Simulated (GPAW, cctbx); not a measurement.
## How far are the atoms of YCo3C2 from free atoms?

Question: by how much does bonding change the X-ray structure factors of YCo3C2, how firmly does DFT give the change, and what does a routine refinement make of it?

The start was made by putting kin elements into a known structure type; the compound need not exist, or be stable, in this form. All numbers below are calculated.

### 1. Relax the structure

The density hangs on the geometry, so cell and atoms are relaxed first, with the symmetry held. The cutoff is set higher than for the density because stress converges slowly with plane waves.

Settings: GPAW 26.7.0, PBE, 670 eV, 6×4×4 k-points (along the axes of the calculation cell), Fermi–Dirac width 0.1 eV, spin-polarised, BFGS to 0.03 eV/Å.

```text
cell
1.0
     0.000000000    0.000000000    3.150000000
     5.195000000    0.000000000    0.000000000
    -2.597500000    4.499001973    0.000000000
Y Co C
1 3 2
Direct
0.000000000 0.000000000 0.000000000
0.500000000 0.000000000 0.500000000
0.500000000 0.500000000 0.500000000
0.500000000 0.500000000 0.000000000
0.000000000 0.666666667 0.333333333
0.000000000 0.333333333 0.666666667
```

```console
$ OMP_NUM_THREADS=1 mpirun -n 4 gpaw python run.py > gpaw.log
```

```text
BFGS:    0      -47.255087        2.327152
BFGS:    1      -47.440993        2.159425
BFGS:    2      -48.094307        1.310553
BFGS:    3      -48.397287        0.303918
BFGS:    4      -48.410179        0.037462
BFGS:    5      -48.410534        0.012947
cell  2.9603 4.9228 4.9228  120.00 90.00 90.00
volume 62.129 A^3, largest force 0.000 eV/A, largest stress 0.20 GPa
```

The cell moved far, while the k-mesh and basis were chosen for the start, so the final shape may be somewhat biased.

After 5 steps the volume has changed by -15.6 % and the energy by -1.155 eV; the largest stress left is 0.20 GPa. It took 1.8 min on 4 cores of Arm Neoverse V1 (shared host), peak memory 1 GiB.

Relaxed structure: P6/mmm (no. 191), a = 4.9228 Å, b = 4.9228 Å, c = 2.9603 Å, α = 90.00°, β = 90.00°, γ = 120.00°.

| atom | mult. | x | y | z |
| --- | --- | --- | --- | --- |
| Y1 | 1 | 0 | 0 | 0 |
| Co1 | 3 | 0 | 1/2 | 1/2 |
| C1 | 2 | 2/3 | 1/3 | 0 |

### 2. Density and charge transfer

X-rays see the whole electron density, so the PAW density is rebuilt with its core regions. Subtracting spherical free atoms from the same code cancels the cores and leaves the deformation density Δρ, the part due to bonding.

Settings: PBE, 550 eV, 8×6×6 k-points (along the axes of the calculation cell), Fermi–Dirac width 0.1 eV, spin-polarised; primitive cell of 6 atoms.

```console
$ OMP_NUM_THREADS=1 mpirun -n 4 gpaw python run.py > gpaw.log
```

```text
|iter:   1|       0s |  -47.663175 | +0.42 |       |  +6.0133|
|iter:   2|       3s |  -47.530435 | -1.74 | -0.87 |  +5.8432|
|iter:   3|       5s |  -48.296268 | -1.27 | -0.90 |  +3.1198|
...
|iter:  11|      27s |  -48.289090c| -5.43 | -3.35 |  -0.0013|
|iter:  12|      30s |  -48.289125c| -6.39 | -3.82 |  +0.0000|
|iter:  13|      33s |  -48.289119c| -7.56c| -4.35c|  -0.0002|
```

```text
grid (36, 54, 54)  electrons 132.000  moved by bonding 1.217 e
deformation density beyond 0.5 A of the nuclei: max 0.434, min -0.346 e/A^3
atom        x       y       z   Voronoi charge  moment
Y 1    0.0000  0.0000  0.0000      0.327      -0.00
Co2    0.5000  0.0000  0.5000     -0.028       0.00
Co3    0.5000  0.5000  0.5000     -0.028       0.00
Co4    0.5000  0.5000  0.0000     -0.028       0.00
C 5    0.0000  0.6667  0.3333     -0.122       0.00
C 6    0.0000  0.3333  0.6667     -0.122       0.00
mean inner potential of superposed free atoms 28.439 V
total magnetic moment -0.000 muB
```

Deformation density in a plane through the shortest contact of the Co atom at the origin, in 0.01 e/Å³ (clipped at ±99); x from -1.6 to 3.7 Å, y from 2.4 down to -2.4 Å:

```text
  9   0   6   6   .   .  -2   2   1   1   2   1   0  -3  -2 -11
-30  -1   7   1   .   .   4   5   2   2   2   2   0  -1   3   .
 -1  -1   3  -1  -2   5   7   4   0   0   2   1  -1  -3  -3  -3
 -1  -2   0   2   6   7   3  -1  -2   0   3   2  -1  -4  -6  -3
  2   0  -2  -2  -4  -4  -2  -3   0   5   6   2   0  -2  -3  -2
 -2   3   0  -1   .   .  12  -1   5   7   .   .  -3   1   1   1
  2   8   0 -27   .   . -37  -2   7   2   .   .   2   5   3   2
  7   6   0   6   .   .   0  -1   3  -1   .   .   7   5   1   0
  5   1  -2  -2  -3  -4  -2  -2   0   2   6   8   4   0  -2   0
  1  -2  -1   2   6   7   3   0  -2  -1  -1  -2  -2  -3  -1   4
  0   0   3   6   6   0  -2   3   0  -2 -14  -9  13  -2   4   7
  2   2   5   5   .   .   .   7   1 -22   .   . -36  -4   7   4
  1   1   2  -1   .   .   6   7   1   4   .   .   1  -2   4   0
```

Atoms in or within 0.15 Å of the plane: Co (2.1, -2.0), Co (0.0, 0.0), C (0.1, -2.0), C (2.0, 0.0), C (-0.1, 2.0) Å. Dots mark points within about 0.45 Å of a nucleus; large values next to them are atomic features.

C gains most (-0.12 e) and Y loses most (+0.33 e), as electronegativity suggests. Such charges fall far short of formal ones, since overlapping free atoms already put density on their neighbours. Along the shortest contact from the Co atom at the map's origin, Co–C at 2.05 Å, Δρ is +0.04 e/Å³ at the midpoint and highest, +0.07, 1.25 Å from Co (points within 0.5 Å of a nucleus left out): little sits at the middle, as in a polar contact, whose build-up shifts to the more electronegative atom. At the midpoints of other shortest contacts it is 0.00 (Co–Co, 2.46 Å), -0.04 (Y–C, 2.84 Å), -0.01 (C–C, 2.84 Å) and -0.01 (Y–Co, 2.87 Å) e/Å³. Point values carry grid noise of about 0.01 e/Å³. The moments given at the start die out. The run needed 13 iterations, 45 s.

### 3. Structure factors

The Fourier components of Δρ, added to those of the free atoms, give the static X-ray structure factors; the Mott–Bethe relation turns them into the Fourier components V of the potential that fast electrons feel.

```text
static structure factors of the conventional cell: F in electrons, V (Mott-Bethe) in volts
   h  k  l      d  |F| table  |F| free   |F| DFT   change   |V| free  |V| DFT  change %
   1  0  0  4.2633     5.526     5.570     5.341   -0.229     0.576    0.883     53.3
   0  0  1  2.9603    26.566    26.450    26.720    0.270     2.295    2.121     -7.6
   1  1  0  2.4614    16.550    16.625    16.660    0.035     3.296    3.281     -0.5
   1  0  1  2.4316    47.817    47.703    47.562   -0.141     5.364    5.426      1.2
   2  0  0  2.1316    85.730    85.369    85.239   -0.129     9.598    9.641      0.5
   1  1  1  1.8926    52.423    52.319    52.515    0.196     6.787    6.735     -0.8
   2  0  1  1.7298    29.872    29.556    29.430   -0.126     4.072    4.100      0.7
   2  1  0  1.6114     6.295     6.398     6.400    0.003     0.076    0.077      0.6
   0  0  2  1.4802    79.105    78.931    78.516   -0.415     8.578    8.645      0.8
   3  0  0  1.4211    12.841    12.950    13.146    0.196     1.646    1.617     -1.8
   2  1  1  1.4153    38.431    38.392    38.420    0.028     3.193    3.189     -0.1
   1  0  2  1.3983     6.358     6.439     6.530    0.091     0.063    0.077     20.7
   3  0  1  1.2811    42.281    42.287    42.107   -0.181     4.324    4.346      0.5
   1  1  2  1.2685    12.318    12.398    12.280   -0.118     1.377    1.391      1.0
```

The largest X-ray change is -0.41 e on 002, 0.5 % of |F|. For electrons V goes as (Z − F)/g², so a change of F counts against Z − F, which is small at low angle and wherever the atoms' terms cancel: |V| of 100 moves by +53.3 % (0.58 to 0.88 V) against -4.1 % in |F|. The last three rows still change by up to 0.18 e; the table stops while the angles are still low. The tabulated Hartree–Fock atoms differ from the free DFT atoms by up to 0.36 e, so the choice of reference atom matters too.

### 4. Which functional?

The same geometry is run with other functionals, to see whether the bonding signal is larger than the spread between approximations. Free atoms are LDA for LDA and PBE otherwise. Any other changed setting is in the row's label.

```csv
run,ΔF 002 (e),ΔF 001 (e),ΔF 100 (e),q(C) (e),moved (e),time
PBE,-0.415,+0.270,-0.229,-0.122,1.217,45 s
LDA,-0.419,+0.283,-0.233,-0.110,1.170,44 s
revPBE,-0.412,+0.270,-0.229,-0.125,1.228,45 s
```

At the base's settings ΔF(002) spans -0.419 to -0.412 e, a spread of 2 % of the PBE value; over the three listed reflections the spread is at most 5 %, so sign and size hold across the functionals. Times are from shared hosts.

### 5. What a spherical-atom refinement makes of it

Routine crystallography fits spherical atoms. To see the bias, intensities are simulated from tabulated atoms plus the DFT change ΔF, so that bonding alone can misfit (4082 reflections of the full sphere, merged to the counts below, to 0.4 Å, 0.5 % proportional noise plus counting noise, assumed isotropic U as listed, Δρ smeared by the mean U) and refined with cctbx over different ranges.

```
                    range  data      R1  GooF  U Y1 (true 0.006)  U Co1 (true 0.0069)  U C1 (true 0.0104)  largest shift (Å)  Δρ max, min (e/Å³)
                 all data   243  0.0049  1.42             0.0060               0.0069              0.0105             0.0000         0.55, -0.36
 low resolution, d > 0.84    36  0.0032  1.51             0.0060               0.0069              0.0106             0.0000         0.12, -0.09
     high order, d < 0.75   196  0.0059  1.39             0.0060               0.0069              0.0105             0.0000         0.56, -0.31
occupancies free, d > 0.7    57  0.0035  1.54             0.0060               0.0070              0.0101             0.0000         0.14, -0.09
```

With all data GooF is 1.42, so the misfit of spherical atoms stands above the noise; the top residual peak lies 0.32 Å from Co and 2.08 Å from C. No U is off by more than 3 s.u. at low resolution. Symmetry fixes every coordinate, so the shifts are zero by construction. With Y1 held at 1 and the scale free, the other occupancies refine to Co1 1.001(0.002) and C1 0.997(0.009), within three s.u. of full.

### 6. Answer

Bonding moves 1.22 e in the primitive cell of YCo3C2 and changes the structure factors of the conventional cell in the table above by at most 0.41 e (002, 0.5 %), and among reflections above 2 % of the strongest by up to 4.1 % (100). The shortest bond, Co–C, has Δρ = +0.04 e/Å³ at its midpoint, low for a shared bond; with the charge transfer this is a polar contact. At the base's settings ΔF(002) spans -0.419 to -0.412 e, a spread of 2 % of the PBE value; over the three listed reflections the spread is at most 5 %, so sign and size hold across the functionals. With all data GooF is 1.42, so the misfit of spherical atoms stands above the noise. Limits: static density, frozen cores, no spin–orbit coupling.

[Outputs are excerpts: Python notices, other lines and further rows are left out; steps that failed or that the build refused (PBEsol, TPSS) are not shown.]

[Logs are printed without paths, hosts, clocks, repeated set-up lines and the standing remarks that a program may print on its own settings, such as how far it seeks lower states.]
